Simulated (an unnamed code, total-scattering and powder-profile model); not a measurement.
**Zn3Br: what the settings do to G(r)**

Space group Fm-3m (no. 225), a = 7.0122 Å.

```csv
site,atom,x,y,z
4a,Br,0,0,0
4b,Zn,1/2,0,0
8c,Zn,1/4,1/4,3/4
```

The structure is made up (other elements in a known structure type) and was relaxed with DFT (r2SCAN) in that symmetry; it need not be stable.

G(r) = 4πr[ρ(r) − ρ₀] is calculated in real space: each pair gives a Gaussian of variance (Ui + Uj)(1 − δ₂/r² + Qbroad²r²) and weight bi bj/⟨b⟩², damped by exp(−(Qdamp r)²/2) and cut at Qmax. Base settings: neutron weights, Uiso Br 0.0062, Zn 0.0077 Å², Qmax 40 Å⁻¹, Qdamp 0.017 Å⁻¹, Qbroad 0.02 Å⁻¹, δ₂ 0 Å², r up to 20.0 Å.

Maxima of clear prominence from the shortest distance on (24 at most), r in Å (G in Å⁻²): 3.04 (6.9), 3.50 (3.6), 4.96 (5.2), 5.82 (10.6), 7.01 (-1.2), 7.73 (9.9), 8.59 (4.2), 9.11 (6.0), 9.92 (-1.8), 10.42 (14.2), 11.09 (0.6), 11.56 (4.7), 12.55 (9.0), 13.13 (4.5), 13.46 (9.2), 14.42 (6.1), 15.20 (6.7), 16.00 (12.4), 16.70 (-0.3), 17.46 (7.2), 18.13 (7.5), 18.85 (7.5).

Change: Uiso to Br 0.0124, Zn 0.0154.

Maxima: 3.04 (4.5), 4.96 (2.8), 5.84 (7.2), 7.01 (-2.1), 7.74 (7.5), 8.59 (1.6), 9.10 (2.8), 10.42 (9.5), 11.55 (2.1), 12.55 (5.0), 13.41 (5.6), 14.43 (2.6), 15.17 (3.5), 16.00 (7.3), 16.66 (-2.0), 17.47 (3.7), 18.05 (5.3), 18.88 (3.4). Against the base, the maximum nearest 3.04 Å goes from 6.9 to 4.5 Å⁻² (shells may merge or split there), the r.m.s. of G beyond 14.0 Å goes from 4.94 to 3.33 and the largest change of G is -5.1 Å⁻², at 16.0 Å. Widths go as √(Ui + Uj), so peaks sink and close shells merge.

Change: Uiso to Br 0.0248, Zn 0.0308.

Maxima: 3.09 (3.1), 4.95 (1.2), 5.86 (4.7), 7.73 (4.8), 9.03 (1.0), 10.42 (5.7), 11.50 (0.4), 12.58 (2.3), 13.33 (3.7), 14.48 (0.5), 15.13 (1.6), 15.99 (3.8), 17.97 (3.5), 18.93 (1.0). Against the base, the maximum nearest 3.04 Å goes from 6.9 to 3.1 Å⁻² (shells may merge or split there), the r.m.s. of G beyond 14.0 Å goes from 4.94 to 2.13 and the largest change of G is -8.5 Å⁻², at 16.0 Å. Widths go as √(Ui + Uj), so peaks sink and close shells merge.

Measured cost of a run of the study that this comes from (unnamed code, cell relaxation, r2SCAN, Zn3Br, 4 atoms, k-mesh 7×7×7, cutoff 500 eV): 4.5 s on 4 threads of AMD EPYC 7B13 (Zen 3), shared host.

[Logs are printed without paths, hosts, clocks, repeated set-up lines and the standing remarks that a program may print on its own settings, such as how far it seeks lower states.]

[A formula made up here can match a known compound.]
